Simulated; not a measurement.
# 2H-MoSSe bilayer (AA) in a perpendicular field, part 3 of 4

Wanted: the out-of-plane response of the 2H-MoSSe bilayer (AA). A positive field points along +c.

Plane-wave DFT, PBE-D3(BJ), built-in PAW (the session's first sound run).

So far. Step 8 (Atoms held, field -0.25 V/Å): The dipole is -0.206 e·Å, -0.134 e·Å from its value without field, and the gap 1.298 eV.

## 9. Response, atoms held

This step: plane-wave DFT, PBE-D3(BJ), built-in PAW; response to a field along the normal, atoms held.

The dipoles give the slope, and the difference of two potentials shows where the field is screened.

This step gave:

```
equivalent conductor thickness p/(ε₀AE) : 10.87 Å
distance between the outer atoms        : 10.07 Å
```

Table of dipole of the cell by applied field:

```csv
applied field (V/Å),dipole of the cell (e·Å)
-0.250,-0.206
-0.030,-0.0877
0.000,-0.0716
0.030,-0.0554
0.150,0.00917
0.250,0.0632
```

Local field over the applied field, running mean. From the potentials at -0.03 and 0.03 V/Å; running mean over 2.5 Å. The local field over applied field by z:

z (Å), local field over applied field and a bar:
```
      4.5      0.998 ##############################
      5.0      0.995 ##############################
      5.5      0.985 ##############################
      6.0      0.960 #############################
      6.5      0.898 ###########################
      7.0      0.781 #######################
      7.5      0.618 ##################
      8.0      0.442 #############
      8.5      0.270 #######
      9.0      0.137 ###
      9.5      0.068 #
     10.0      0.041 
     10.5      0.031 
     11.0      0.041 
     11.5      0.060 #
     12.0      0.106 ##
     12.5      0.204 #####
     13.0      0.321 #########
     13.5      0.407 ############
     14.0      0.434 ############
     14.5      0.397 ###########
     15.0      0.300 ########
     15.5      0.180 #####
     16.0      0.090 ##
     16.5      0.050 #
     17.0      0.037 
     17.5      0.034 
     18.0      0.051 #
     18.5      0.083 ##
     19.0      0.161 ####
     19.5      0.300 ########
     20.0      0.473 ##############
     20.5      0.647 ###################
     21.0      0.805 ########################
     21.5      0.914 ###########################
     22.0      0.967 #############################
     22.5      0.988 ##############################
     23.0      0.996 ##############################
     23.5      0.999 ##############################
```

Electrons, planar mean, per unit field. Induced electron density against z:

z (Å), induced electron density (e/Å³ per V/Å) and a bar from the least value:
```
        5    0.00002 ###############
        6    0.00019 ################
        7    0.00128 #####################
        8    0.00354 ##############################
        9    0.00082 ###################
       10   -0.00075 ############
       11    0.00035 #################
       12   -0.00074 ############
       13   -0.00289 ###
       14    0.00022 ################
       15    0.00259 ##########################
       16    0.00062 ##################
       17   -0.00060 #############
       18    0.00027 ################
       19   -0.00097 ###########
       20   -0.00362 
       21   -0.00111 ###########
       22   -0.00015 ###############
       23   -0.00002 ###############
```

The smaller of the gaps on the path and on the k-mesh, counted as 0 under 0.03 eV. Gap against applied field:

| applied field (V/Å) | gap (eV) |
| --- | --- |
| -0.250 | 1.30 |
| -0.030 | 1.04 |
| 0.000 | 0.996 |
| 0.030 | 0.957 |
| 0.150 | 0.800 |
| 0.250 | 0.673 |

By hand: between -0.03 and 0.03 V/Å the dipole changes by 0.03225 e·Å, a slope of 0.5374 e·Å²/V. A perfect conductor of thickness t has p = ε₀AEt, so t = 180.95 × 0.5374 / 8.949 = 10.87 Å (e/ε₀ = 180.95 V·Å, A in Å²).

The induced dipole is that of a conductor 10.87 Å thick.

## 10. Field on, atoms free, field 0.1 V/Å

This step: plane-wave DFT, PBE-D3(BJ), built-in PAW.

Now the atoms may follow the field. A weak field makes forces of meV/Å to tens of meV/Å, so the force tolerance is set well below the usual one.

Input file input.yaml:

```yaml
crystal:
  lattice:
    - [3.2146139644, 0.0, 0.0]
    - [-1.6073069822, 2.7839373565, 0.0]
    - [0.0, 0.0, 28.0661194744]
  atoms:
    - { symbol: Se, position: [0.3333333333, 0.6666666667, 0.320671335] }
    - { symbol: Mo, position: [0.0, 0.0, 0.3816046014] }
    - { symbol: S, position: [0.3333333333, 0.6666666667, 0.4361923438] }
    - { symbol: Se, position: [0.3333333333, 0.6666666667, 0.5637582222] }
    - { symbol: Mo, position: [0.0, 0.0, 0.6246659311] }
    - { symbol: S, position: [0.3333333333, 0.6666666667, 0.679328665] }
kpoints:
  mp_grid: { grid: [12, 12, 1] }
hamiltonian:
  xc: pbe
  dispersion: d3bj
scf:
  occupations: { method: fermi_dirac, width: 0.02585 }
  convergence: { dr2_threshold: 1.0e-10 }
efield:
  axis: 3
  dipole_correction: true
  ramp_position: 0.9555
  ramp_width: 0.0837
  amplitude: 0.1
relax:
  f_tol: 0.001
  max_steps: 60
output:
  write_potential: true
  write_density: true
  volumetric_format: npy
```

The run is started by

```bash
dft run input.yaml --threads 4 --pin off --max-ram 6144MiB --backend cpu --events-out ev --progress --plain --runs-dir out
```

Numbers of over 12 decimals in the logs are rounded to 6 here.

The log of the run:

```text
[...]
Crystal: 6 atoms, lattice volume = 251.172 Å³
Basis set: ecut = 420 eV, 4989 PW (Γ), exchange–correlation on 48×48×384 points (8 copies of the dense FFT grid, shifted against one another)
Bands: 44, of which v1, the nominal top of the filled ones, is band 36 counted from 1 (35 counted from 0)
Symmetry: 6 space group operations
[...]
k-points: 19 of 144 (time reversal used)
[...]
SCF iter   1: F=—  HF=-22663.630232 eV  |F-HF|=—  |Δ(HF+E_count)|=         —  Δρ=5.31e-2  dr2=1.08e1  ethr=3.10e-3  p=0.062 e·Å  D=4.43e-2 V/Å  ΔV_dip=-1.24 eV  dr2_dipole=1.68e-1  V_vac-E_F(+/−)=5.79/4.53 eV  ⟨swp⟩=11.5  Hψ=3993  notcnv=0
[...]
SCF iter  16: F=-22661.162615 eV  HF=-22661.162615 eV  |F-HF|=1.06e-10  |Δ(HF+E_count)|=  2.04e-10  Δρ=7.94e-8  dr2=4.96e-11  ethr=1.00e-12  p=-0.018 e·Å  D=-1.28e-2 V/Å  ΔV_dip=0.36 eV  dr2_dipole=1.24e-12  V_vac-E_F(+/−)=6.19/3.32 eV  ⟨swp⟩=7.3  Hψ=4286  notcnv=0
SCF 1 converged in 16 iterations: F = -22661.162615 eV  dr2 = 4.96e-11
[...]
relax step   1: F+E_penalty+E_count = -22661.16261477 eV  Δ(F+E_penalty+E_count) = +0.000e0 eV  max|allowed force component| = 8.045e-3 eV/Å  Δτ_max = 0.0000 Å  (16 SCF iters, accepted)
[...]
SCF iter   9: F=-22661.162616 eV  HF=-22661.162616 eV  |F-HF|=1.93e-10  |Δ(HF+E_count)|=  6.48e-10  Δρ=8.27e-8  dr2=2.74e-11  ethr=1.00e-12  p=-0.018 e·Å  D=-1.27e-2 V/Å  ΔV_dip=0.36 eV  dr2_dipole=4.14e-14  V_vac-E_F(+/−)=6.19/3.32 eV  ⟨swp⟩=6.4  Hψ=4780  notcnv=0
SCF 2 converged in 9 iterations: F = -22661.162616 eV  dr2 = 2.74e-11
relax step   2: F+E_penalty+E_count = -22661.16261589 eV  Δ(F+E_penalty+E_count) = -1.119e-6 eV  max|allowed force component| = 3.552e-3 eV/Å  Δτ_max = 0.0020 Å  (9 SCF iters, accepted)
SCF iter   1: F=—  HF=-22661.162641 eV  |F-HF|=—  |Δ(HF+E_count)|=         —  Δρ=9.90e-5  dr2=1.86e-5  ethr=2.62e-7  p=-0.018 e·Å  D=-1.27e-2 V/Å  ΔV_dip=0.36 eV  dr2_dipole=4.01e-8  V_vac-E_F(+/−)=6.19/3.32 eV  ⟨swp⟩=2.1  Hψ=1552  notcnv=0  defer=30
[...]
SCF iter   9: F=-22661.162617 eV  HF=-22661.162617 eV  |F-HF|=5.82e-11  |Δ(HF+E_count)|=  2.73e-10  Δρ=5.09e-8  dr2=1.07e-11  ethr=1.00e-12  p=-0.018 e·Å  D=-1.28e-2 V/Å  ΔV_dip=0.36 eV  dr2_dipole=3.33e-14  V_vac-E_F(+/−)=6.19/3.32 eV  ⟨swp⟩=7.7  Hψ=4237  notcnv=0
SCF 3 converged in 9 iterations: F = -22661.162617 eV  dr2 = 1.07e-11
relax step   3: F+E_penalty+E_count = -22661.16261728 eV  Δ(F+E_penalty+E_count) = -1.394e-6 eV  max|allowed force component| = 6.195e-4 eV/Å  Δτ_max = 0.0013 Å  (9 SCF iters, accepted)
[...]
the band table was solved once a step of the walk had ended and its energy, with any forces and stress, was formed, with the checks that follow a solve (4276 applications of the Hamiltonian). They found nothing against the state; the energy, forces and stress were not computed again (output.eigenvalues in the input reference)
[...]
SCF converged after 9 iterations
Free energy (F): -22661.162617 eV
[...]
Internal energy: -22661.162617 eV  (E = F + TS)
E sigma→0 (E₀):  -22661.162617 eV
Fermi energy:    2.847731 eV
Dipole field:    D = -0.012762 V/Å  (p = -0.017714 e·Å, saw-weighted, corrected)
Work function:   not extracted (applied field tilts the vacuum); planar V_es + V_field profile in the machine report
[...]
--- Forces (eV/Å), atoms counted from 1 ---
  atom   1  Se    -0.00000000     0.00000000    -0.00039533
  atom   2  Mo    -0.00000000     0.00000000     0.00024858
  atom   3  S     -0.00000000     0.00000000     0.00025135
  atom   4  Se    -0.00000000     0.00000000    -0.00061943
  atom   5  Mo    -0.00000000     0.00000000     0.00033755
  atom   6  S      0.00000000     0.00000000     0.00017775
  max |Σ_I F_I| component: 4.71e-7 eV/Å
--- Band table (eV; the first three rows and the last of 19) ---
  k-point 0: bands = [... 32 lower, 1.2842, 1.2842, 1.6725, 2.4112, 4.4970, 4.4970, 4.8319, 4.8319, ... 4 higher]
  k-point 1: bands = [... 32 lower, 1.1452, 1.2143, 1.7448, 2.3612, 4.3120, 4.4327, 4.5774, 4.7745, ... 4 higher]
  k-point 2: bands = [... 32 lower, 0.9116, 1.0531, 1.6100, 2.1422, 3.7497, 4.1931, 4.3240, 4.7010, ... 4 higher]
  k-point 18: bands = [... 32 lower, -0.5220, 0.3098, 1.6059, 2.4197, 3.2856, 4.1024, 4.3831, 4.9773, ... 4 higher]
--- Relaxed structure (3 steps of the walk, 3 accepted, 0 SCFs on fresh bases) ---
  F+E_penalty+E_count = -22661.16261728 eV   max|allowed force component| = 6.195e-4 eV/Å
  atoms:
    - { symbol: Se, position: [0.333333, 0.666667, 0.320693] }
    - { symbol: Mo, position: [0, -3.700743415524894e-17, 0.381616] }
    - { symbol: S, position: [0.333333, 0.666667, 0.436213] }
    - { symbol: Se, position: [0.333333, 0.666667, 0.563746] }
    - { symbol: Mo, position: [0, -3.700743415524894e-17, 0.624641] }
    - { symbol: S, position: [0.333333, 0.666667, 0.679312] }
```

It took 21 s on 4 threads of Intel Xeon Platinum 8488C (Sapphire Rapids), shared host; peak memory 0.66 GiB; 55 s of CPU time.

No atom moved by 0.005 Å in the relaxation.

Numbers from this step:

```yaml
dipole_along_the_normal: -0.01771 e·Å
```

The relaxation took 3 steps and lowered the energy by 2.5e-6 eV; the largest force on the free atoms ends at 6.2e-4 eV/Å.

The dipole is -0.0177 e·Å, 0.0538 e·Å from its value without field, and the gap on the mesh 0.866 eV.

## 11. Field on, atoms free, field -0.1 V/Å

The opposite sign, again from the field-free geometry; the difference of the two cancels what relaxes without a field.

Edit input.yaml of step 10 so:

```diff
@@ -25,3 +25,3 @@
   ramp_width: 0.0837
-  amplitude: 0.1
+  amplitude: -0.1
 relax:
```

The log of the run:

```text
[...]
Crystal: 6 atoms, lattice volume = 251.172 Å³
Basis set: ecut = 420 eV, 4989 PW (Γ), exchange–correlation on 48×48×384 points (8 copies of the dense FFT grid, shifted against one another)
Bands: 44, of which v1, the nominal top of the filled ones, is band 36 counted from 1 (35 counted from 0)
Symmetry: 6 space group operations
[...]
F+E_penalty+E_count = -22661.17692724 eV   max|allowed force component| = 5.366e-4 eV/Å
  atoms:
    - { symbol: Se, position: [0.333333, 0.666667, 0.320625] }
    - { symbol: Mo, position: [0, -3.700743415524894e-17, 0.381569] }
    - { symbol: S, position: [0.333333, 0.666667, 0.436150] }
    - { symbol: Se, position: [0.333333, 0.666667, 0.563793] }
    - { symbol: Mo, position: [0, -3.700743415524894e-17, 0.624714] }
    - { symbol: S, position: [0.333333, 0.666667, 0.679370] }
[key lines of the parts left out:]
SCF converged after 9 iterations
Free energy (F): -22661.176927 eV
Fermi energy:    2.849620 eV
Dipole field:    D = -0.090288 V/Å  (p = -0.125326 e·Å, saw-weighted, corrected)
```

Elapsed: 22 s, on 4 threads; peak memory 0.69 GiB; 55 s of CPU time.

No atom moved by 0.005 Å in the relaxation.

This step gave:

```yaml
gap_on_the_k_mesh: 1.125 eV
dipole_along_the_normal: -0.1253 e·Å
```

The relaxation took 3 steps and lowered the energy by 3.3e-6 eV; the largest force on the free atoms ends at 5.4e-4 eV/Å.

The dipole is -0.125 e·Å, -0.0538 e·Å from its value without field, and the gap on the mesh 1.125 eV.

## 12. Response, atoms relaxed

This step: plane-wave DFT, PBE-D3(BJ), built-in PAW; response to a field along the normal, atoms relaxed.

The same analysis on the two relaxed runs holds the ionic part too; their mesh is coarser, so small differences from the held value can come from that.

Numbers from this step:

| Item | Value |
| --- | --- |
| equivalent conductor thickness p/(ε₀AE) | 10.88 Å |

Table of dipole of the cell by applied field:

| applied field (V/Å) | dipole of the cell (e·Å) |
| --- | --- |
| -0.1000 | -0.125 |
| 0.1000 | -0.0177 |

The local field over applied field oscillates, so the rows of the table below give means over windows of 1 Å about each position, cut where the curve ends. Its maxima inside the range that stand out by 2 % of the span (Å: value): 10.5: 0.0552, 14.2: 0.472, 16.7: 0.137, 18.4: 0.211. Its minima: 9.9: -0.0162, 11.5: -0.0459, 15.9: 0.0373, 17.4: 0.0359, 19.0: 0.121.

Local field over the applied field, running mean. From the potentials at -0.1 and 0.1 V/Å; running mean over 2.5 Å. The local field over applied field by z; means over each step:

| z (Å) | local field over applied field |
| --- | --- |
| 5 | 0.994 |
| 6 | 0.958 |
| 7 | 0.804 |
| 8 | 0.438 |
| 9 | 0.150 |
| 10 | 0.00726 |
| 11 | 0.0240 |
| 12 | 0.0879 |
| 13 | 0.305 |
| 14 | 0.438 |
| 15 | 0.289 |
| 16 | 0.0755 |
| 17 | 0.0914 |
| 18 | 0.129 |
| 19 | 0.159 |
| 20 | 0.461 |
| 21 | 0.759 |
| 22 | 0.958 |
| 23 | 0.995 |

The induced electron density oscillates, so the rows of the table below give means over windows of 1 Å about each position, cut where the curve ends. Its maxima inside the range that stand out by 2 % of the span (Å: e/Å³ per V/Å): 7.6: 0.00178, 9.2: 0.0423, 11.1: 0.00896, 12.9: 0.00182, 15.6: 0.0292, 17.1: 0.0159, 18.6: -0.00130. Its minima: 8.8: -0.0425, 10.2: -0.00978, 11.7: -0.00128, 13.4: -5.4e-4, 16.1: -0.0273, 18.0: -0.0152, 19.9: -0.00732.

Electrons, planar mean, per unit field. The induced electron density by z; means over each step:

```
z (Å)  induced electron density (e/Å³ per V/Å)
    5                                   2.7e-5
    6                                   2.1e-4
    7                                  0.00111
    8                                 -0.00239
    9                                   2.7e-4
   10                                 -0.00177
   11                                  0.00385
   12                                   7.8e-5
   13                                   7.5e-4
   14                                   9.9e-4
   15                                  0.00928
   16                                 -0.00309
   17                                  0.00871
   18                                 -0.00816
   19                                 -0.00245
   20                                 -0.00572
   21                                 -0.00149
   22                                  -1.9e-4
   23                                  -2.1e-5
```

The induced dipole is that of a conductor 10.88 Å thick.

## 13. With spin-orbit coupling, k-mesh 12×12×1

This step: plane-wave DFT, PBE, fully relativistic PAW with spin-orbit coupling.

Heavy atoms split their bands by spin-orbit coupling, so this run uses fully relativistic files and two-component states.

input.yaml, the sections that differ from step 11:

```yaml
kpoints:
  mp_grid: { grid: [12, 12, 1] }
  band_path: { path: [[0, 0, 0], [0.12, 0, 0]], npoints: 24 }
hamiltonian:
  xc: pbe
  pseudopotentials: { kind: paw_fr }
magnetization:
  noncollinear: true
  spin_orbit: true
scf:
  occupations: { method: fermi_dirac, width: 0.02585 }
  convergence: { dr2_threshold: 1.0e-09 }
efield:
  axis: 3
  dipole_correction: true
  ramp_position: 0.97
  ramp_width: 0.06
  amplitude: 0
# crystal, output: as in step 11
# relax: removed
```

The log of the run:

```text
[...]
non-collinear run that drives no moment, with spin-orbit: no starting moment large enough to seed its density (crystal.atoms[].spin), no starting occupations that ask for one, no magnetisation constraint and no magnetic field, so the semilocal B_xc is pinned to zero
Crystal: 6 atoms, lattice volume = 251.172 Å³
Basis set: ecut = 420 eV, 4989 PW (Γ)
Bands: 88, of which v1, the nominal top of the filled ones, is band 72 counted from 1 (71 counted from 0)
Symmetry: 6 space group operations + 6 with time reversal
[...]
k-points: 19 of 144 (time reversal used)
Projection manifold: j_resolved (fully-relativistic pseudo-atomic orbitals)
[...]
SCF iter   1: F=—  HF=-22664.056970 eV  |F-HF|=—  |Δ(HF+E_count)|=         —  Δρ=5.31e-2  dr2=1.08e1  dr2_m=0.00e0 (ungated)  ethr=3.10e-3  |M|=0.00e0 ∫|m|=0.00e0 μB  |m|>n=0.0e0 m-floor=0.0e0 τ_xc=0.0e0  β_m=0.30  p=0.000 e·Å  D=2.34e-6 V/Å  ΔV_dip=-0.00 eV  dr2_dipole=1.43e-1  V_vac-E_F(+/−)=5.19/5.19 eV  ⟨swp⟩=9.8  Hψ=8847  notcnv=0
[...]
spin=Noncollinear: Resta preconditioning applied to the charge; magnetization (m_x, m_y, m_z) channels mix plain (no charge-response kernel on spin).
SCF iter   2: F=—  HF=-22662.015785 eV  |F-HF|=—  |Δ(HF+E_count)|=    2.04e0  Δρ=2.11e-2  dr2=1.52e0  dr2_m=0.00e0 (ungated)  ethr=3.10e-3  |M|=0.00e0 ∫|m|=0.00e0 μB  |m|>n=0.0e0 m-floor=0.0e0 τ_xc=0.0e0  β_m=0.34  p=-0.053 e·Å  D=-3.84e-2 V/Å  ΔV_dip=1.08 eV  dr2_dipole=1.53e-2  V_vac-E_F(+/−)=6.32/5.24 eV  ⟨swp⟩=2.9  Hψ=3078  notcnv=0  defer=186
[...]
SCF iter  16: F=-22661.598219 eV  HF=-22661.598219 eV  |F-HF|=1.09e-11  |Δ(HF+E_count)|=  3.49e-10  Δρ=1.84e-7  dr2=9.72e-11  dr2_m=0.00e0 (ungated)  ethr=1.39e-12  |M|=0.00e0 ∫|m|=0.00e0 μB  |m|>n=0.0e0 m-floor=0.0e0 τ_xc=0.0e0  p=-0.072 e·Å  D=-5.17e-2 V/Å  ΔV_dip=1.45 eV  dr2_dipole=6.09e-12  V_vac-E_F(+/−)=5.48/4.03 eV  ⟨swp⟩=1.5  Hψ=3907  notcnv=0
SCF 1 converged in 16 iterations: F = -22661.598219 eV  dr2 = 9.72e-11
[...]
SCF converged after 16 iterations
Magnetization: |M| = 0.0000 μB,  M = (+0.0000, +0.0000, +0.0000) μB
Absolute magnetization: 0.0000 μB (∫|m|)
  site 0: m = (+0.0000, +0.0000, +0.0000) μB, |m| = 0.0000 μB  (R = 1.04 Å)
  site 1: m = (+0.0000, +0.0000, +0.0000) μB, |m| = 0.0000 μB  (R = 0.99 Å)
  site 2: m = (+0.0000, +0.0000, +0.0000) μB, |m| = 0.0000 μB  (R = 0.99 Å)
  site 3: m = (+0.0000, +0.0000, +0.0000) μB, |m| = 0.0000 μB  (R = 1.04 Å)
  site 4: m = (+0.0000, +0.0000, +0.0000) μB, |m| = 0.0000 μB  (R = 0.99 Å)
  site 5: m = (+0.0000, +0.0000, +0.0000) μB, |m| = 0.0000 μB  (R = 0.99 Å)
Free energy (F): -22661.598219 eV
[...]
Internal energy: -22661.598219 eV  (E = F + TS)
E sigma→0 (E₀):  -22661.598219 eV
Fermi energy:    2.873772 eV
Dipole field:    D = -0.051724 V/Å  (p = -0.071797 e·Å, saw-weighted, corrected)
Work function:   Φ+ = 5.4832 eV   Φ− = 4.0315 eV
[...]
--- Band table (eV; the first three rows and the last of 19) ---
  k-point 0: bands = [... 68 lower, 1.7084, 1.7084, 2.3579, 2.3579, 4.5008, 4.5008, 4.5947, 4.5947, ... 12 higher]
  k-point 1: bands = [... 68 lower, 1.7575, 1.7599, 2.2979, 2.3100, 4.3380, 4.3737, 4.4796, 4.4895, ... 12 higher]
  k-point 2: bands = [... 68 lower, 1.6043, 1.6262, 2.0679, 2.0857, 3.8088, 3.8201, 4.2083, 4.2416, ... 12 higher]
  k-point 18: bands = [... 68 lower, 1.5880, 1.7549, 2.2732, 2.4399, 3.3403, 3.3537, 4.0283, 4.0413, ... 12 higher]
```

It took 77 s on 4 threads; peak memory 2.3 GiB.

This step gave:

| Item | Value |
| --- | --- |
| dipole along the normal | -0.07180 e·Å |
| gap along the path | 1.767 eV |
| smallest direct gap along the path | 1.885 eV |
| step between the vacuum levels | 1.452 eV |
| gap, the smaller of path and mesh | 0.9004 eV |

The electronic bands at the labelled points (eV, zero at the Fermi level of the run, which the smearing sets inside the gap):

```csv
point,band 69,band 70,band 71,band 72,band 73,band 74,band 75,band 76
Γ,-1.17,-1.17,-0.52,-0.52,1.63,1.63,1.72,1.72
halfway,-1.13,-1.13,-0.55,-0.54,1.55,1.58,1.72,1.74
end,-1.14,-1.13,-0.65,-0.63,1.25,1.26,1.44,1.46
```

The gap is 0.90 eV. The band edges sampled here don't span that gap, so no ionisation energy or affinity is read off.

## 14. Spin splitting near the zone centre, field 0

This step: plane-wave DFT, PBE, fully relativistic PAW with spin-orbit coupling; spin splitting near the zone centre.

Levels that meet at the zone centre are followed outwards; a split that grows in proportion to k gives the Rashba parameter as ΔE/2k.

This step gave:

| Property | Result |
| --- | --- |
| largest split over 2k that stays linear in k | 0.6114 eV Å |

Groups of levels that meet at the zone centre and whose split, tested at two k, grows in proportion to k or stays under 1 meV; groups that fail this test are left out. Spin splitting, by row:

```
level at the first point (eV from the Fermi level)  states  split at k = 0.034 1/A (eV)  split over 2k (eV Å)
                                            -2.369       2                       0.0414                0.6114
                                            -1.722       2                       0.0266                0.3929
                                            -1.165       2                       0.0043               0.06351
                                           -0.5159       2                       0.0022               0.03249
```

(Part 3 of 4 ends here.)

[Logs are printed without paths, hosts, clocks, repeated set-up lines and the standing remarks that a program may print on its own settings, such as how far it seeks lower states.]

[Hosts, paths, dates, database ids (printed as entryN), source tags and the programs' standing remarks are cut or masked in the printed files.]

[Maps of the electrostatic potential energy from the program leave out the sawtooth potential of an applied field or a dipole correction, so their vacuum need not be flat; planar profiles and work functions include it.]
